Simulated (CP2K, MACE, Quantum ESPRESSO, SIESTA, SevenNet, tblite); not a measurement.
# How strongly do the parts of twisted h-SiC/h-AlN monolayer on bilayer, 46.83° (114 atoms) bind? Programs compared

How much energy holds the two parts of twisted h-SiC/h-AlN monolayer on bilayer, 46.83° (114 atoms) together at one geometry, and how far do cheaper bases, tight binding and learned potentials lie from plane waves?

Results are calculated, not measured.

## 1. The structure

The cell holds 114 atoms (38 Si, 38 C, 19 Al and 19 N), with edges of 13.58, 13.58 and 18.58 Å. Recipe: h-SiC (a = 3.1 Å) under h-AlN (a = 3.13 Å), monolayer on bilayer, commensurate cell of 19 unit cells a layer, twist 46.83 deg, both strained to the mean lattice constant; facing planes 3.19, 3.39 Å apart; 12 Å of vacuum; layers as built, displaced by a Gaussian of 0.01 Å. Regions: layer 1, 38 atoms; layer 2, 38 atoms; layer 3, 38 atoms.

## 2. The reference input

Quantum ESPRESSO 7.5: Kohn-Sham DFT, PBE+D3(BJ), SSSP efficiency 1.3.0 pseudopotentials, plane waves. Its input, pw.in, for the unchanged cell:

```
&control
  calculation = 'scf'
  pseudo_dir = './pseudo'
  outdir = './tmp'
  disk_io = 'none'
  tprnfor = .true.
/
&system
  ibrav = 0
  nat = 114
  ntyp = 4
  ecutwfc = 60
  ecutrho = 480
  nosym = .true.
  occupations = 'smearing'
  smearing = 'fd'
  degauss = 0.003675
  vdw_corr = 'dft-d3'
  dftd3_version = 4
  dftd3_threebody = .false.
/
&electrons
  conv_thr = 5.7e-07
  electron_maxstep = 100
  mixing_beta = 0.4
  mixing_mode = 'local-TF'
  diagonalization = 'david'
/
ATOMIC_SPECIES
Si 28.085 Si.upf
C 12.011 C.upf
Al 26.982 Al.upf
N 14.007 N.upf
CELL_PARAMETERS angstrom
13.57800 0.00000 0.00000
-6.78900 11.75889 0.00000
0.00000 0.00000 18.58000
ATOMIC_POSITIONS crystal
Si 0.17627 0.77215 0.32384
C 0.19220 0.64884 0.32337
Si 0.28126 0.03567 0.32338
C 0.29895 0.91187 0.32316
[... 108 atom lines left out ...]
Al 0.96478 0.71870 0.67717
N 0.98306 0.85978 0.67701
K_POINTS gamma
```

```console
$ OMP_NUM_THREADS=1 mpirun -np 4 pw.x -in pw.in > output.txt
```

Wall time 15 min (4 MPI ranks of Arm Neoverse V1, shared host); peak memory 11 GiB.

It converged with an r.m.s. force component of 0.33 eV/Å.

## 3. Programs and settings

Every level solves the same cells as single points, and levels with atom-centred bases add cells with ghost atoms. CPU time is summed over a level's finished runs, on a host shared with the other runs, so it is rough; the force column is the median over cells of the r.m.s. difference of force components from the reference.

| level | basis or training data | k-points | runs finished | CPU time | peak memory (GiB) | force difference (meV/Å) |
| --- | --- | --- | --- | --- | --- | --- |
| QE, PBE+D3(BJ) | plane waves, SSSP efficiency, 60/480 Ry | Γ | 3 of 3 | 1.8 h | 11 | reference |
| CP2K double zeta, PBE+D3(BJ) | DZVP-MOLOPT-SR, GTH-PBE potentials, 600 Ry | Γ | 5 of 5 | - | - | 12 |
| tblite GFN1-xTB | tight binding with its own dispersion term | Γ | 3 of 3 | - | - | 85 |
| MACE MP-0b3 medium | trained on PBE(+U) plane-wave data | - | 3 of 3 | - | - | 182 |
| SevenNet l3i5 | trained on PBE(+U) plane-wave data | - | 3 of 3 | - | - | 90 |

The reference's own r.m.s. force component runs from 306 to 335 meV/Å over these cells.

## 4. Interaction energy

Whole cell less its two parts, each frozen at its place in the whole and solved in the same cell at the same level, so that each level's energy zero cancels. The face is 159.7 Å²; the nearest atoms of the two parts stand 3.39 Å apart. Counterpoise: each part solved again with the other's basis functions left in place, without its atoms.

```tsv
level	interaction (eV)	per area (meV/Å²)	with counterpoise (meV/Å²)	pairwise dispersion term (meV/Å²)	the rest (meV/Å²)	net force on the upper part, outwards (eV/Å)
QE, PBE+D3(BJ)	-3.827	-24.0	-	-26.3	2.3	0.17
CP2K double zeta, PBE+D3(BJ)	-3.950	-24.7	-23.1	-26.2	1.5	0.27
tblite GFN1-xTB	1.797	11.3	-	-	-	0.98
MACE MP-0b3 medium	-3.412	-21.4	-	-	-	0.25
SevenNet l3i5	-0.629	-3.9	-	-	-	-0.47
```

The rest is the uncorrected interaction less the dispersion term. Worked for the reference: -30901.8361 eV for the whole, less -15430.2674 and -15467.7418 eV for the parts, leaves -3.8269 eV; over 159.7 Å² that is -24.0 meV/Å², or -0.38 J/m².

## 5. Gaps

Highest filled to lowest empty Kohn-Sham level on the runs' k-points, in eV; a dash marks partly filled levels or a spacing under 0.15 eV.

```tsv
level	whole	lower part	upper part
QE, PBE+D3(BJ)	2.35	2.62	3.15
CP2K double zeta, PBE+D3(BJ)	2.29	2.59	3.54
```

## 6. Findings

With plane waves (PBE+D3(BJ)) the parts bind by 24.0 meV/Å² at this geometry: the dispersion term gives -26.3 and the rest 2.3 meV/Å². The reference's net force on the upper part is 0.17 eV/Å away from the lower one, so its minimum lies at another spacing. CP2K double zeta, PBE+D3(BJ) gives -24.7 meV/Å²; counterpoise takes 1.7 off the binding and leaves -23.1, both within 1 meV/Å² of the reference.

CP2K double zeta, PBE+D3(BJ) shares the reference's dispersion term within 1 meV/Å², so agreement with it tests only the rest. The net force on the upper part has the other sign in SevenNet l3i5. The learned potentials give -21.4 (MACE MP-0b3 medium) and -3.9 (SevenNet l3i5) meV/Å². They carry no dispersion term, so the fair yardstick is the reference without it, 2.3 meV/Å². MACE MP-0b3 medium lies over 10 meV/Å² from it. tblite GFN1-xTB gives 11.3 meV/Å², the wrong sign. The gap of the whole cell runs from 2.29 to 2.35 eV over the DFT levels.

**Limits.** The parts are frozen, so their deformation isn't counted. Without counterpoise, atom-centred bases tend to overbind, since each part borrows the other's functions; counterpoise can overcorrect a small basis. The parts also feel their periodic images across the vacuum, and no dipole correction is made. No level relaxed the geometry, so these aren't equilibrium binding energies. The reference samples only Γ, in a cell whose shortest periodic width is 12 Å. The reference isn't exact: its cutoffs and mesh weren't converged further here. The learned potentials mimic data converged in k, so the sampling error of the reference's coarse mesh counts against them here, while programs on the same mesh share it. Where levels are smeared, the DFT runs use Fermi–Dirac occupations at 580 K (0.05 eV), and energies are free energies.

[Logs are printed without paths, hosts, clocks, repeated set-up lines and the standing remarks that a program may print on its own settings, such as how far it seeks lower states.]

[Hosts, paths, dates, database ids (printed as entryN), source tags and the programs' standing remarks are cut or masked in the printed files.]
